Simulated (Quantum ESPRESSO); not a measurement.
**ZrO2, fluorite: band edges under a change of volume**

How fast do the gaps move when the cell is scaled evenly? The geometries come from a scalar-relativistic relaxation. The symmetry of the cell is held, so distortions that would lower it, which this phase may prefer, aren't tested.

Calculated with Quantum ESPRESSO 7.5, PBE+SOC, PseudoDojo fr-pbe-0.4 fully relativistic norm-conserving potentials, cutoff 1170 eV, Fermi–Dirac smearing 0.02 eV, k-mesh 9×9×9, no spin polarisation.

Reference cell, relaxed at zero pressure with PBE (Fm-3m): a = 3.6154 Å, b = 3.6154 Å, c = 3.6154 Å, α = 60.00°, β = 60.00°, γ = 60.00°.

```csv
atom,x,y,z
Zr,0.0000,0.0000,0.0000
O,0.2500,0.2500,0.2500
O,0.7500,0.7500,0.7500
```

Levels are read on the k-mesh and along lines from Γ to X = (0.5, 0, 0.5), L = (0.5, 0.5, 0.5), K = (0.375, 0.375, 0.75) and W = (0.5, 0.25, 0.75) in the reciprocal basis of this cell (the letters only name these points), and count from the highest filled level.

```
ln(V/V0)  gap (eV)  direct gap at Γ (eV)
 −0.0619     3.501                 4.025
 −0.0202     3.387                 3.896
  0.0000     3.330                 3.832
  0.0198     3.274                 3.770
  0.0392     3.218                 3.707
  0.0583     3.163                 3.646
```

**Question.** Fit the direct gap at Γ and give it at ln(V/V0) = −0.0408, a row left out above.

A straight line through the 6 rows: the means are 0.005867 for ln(V/V0) and 3.8127 for the level, Σ(Δx)² = 0.009361 and ΣΔxΔy = −0.02953, so the slope is −0.02953/0.009361 = −3.1547 and the intercept 3.8127 − (−3.1547)(0.005867) = 3.8312.

The slope is the volume deformation potential of this gap, −3.15 eV, as a mean over the range. The line gives 3.960 eV. The run itself gives 3.960 eV, so the estimate misses by 0.000 eV, a rounding's worth.

The gap lies below the direct one at Γ in every row. Semilocal functionals give gaps that are too small, and the error differs from valley to valley, so the order of close valleys can be wrong too.

Wall times in the study that this comes from, which may hold more runs than are used here (Quantum ESPRESSO's pw.x, ZrO2, 3 atoms, k-mesh 9×9×9, cutoff 1170.1 eV), all on 4 MPI ranks of Arm Neoverse V2, shared host:

| run | level | runs | wall time |
| --- | --- | --- | --- |
| cell relaxation | PBE | 1 | 20 s |
| SCF and bands at fixed density | PBE, spin-orbit | 7 | 44 to 66 s each |

[Logs are printed without paths, hosts, clocks, repeated set-up lines and the standing remarks that a program may print on its own settings, such as how far it seeks lower states.]
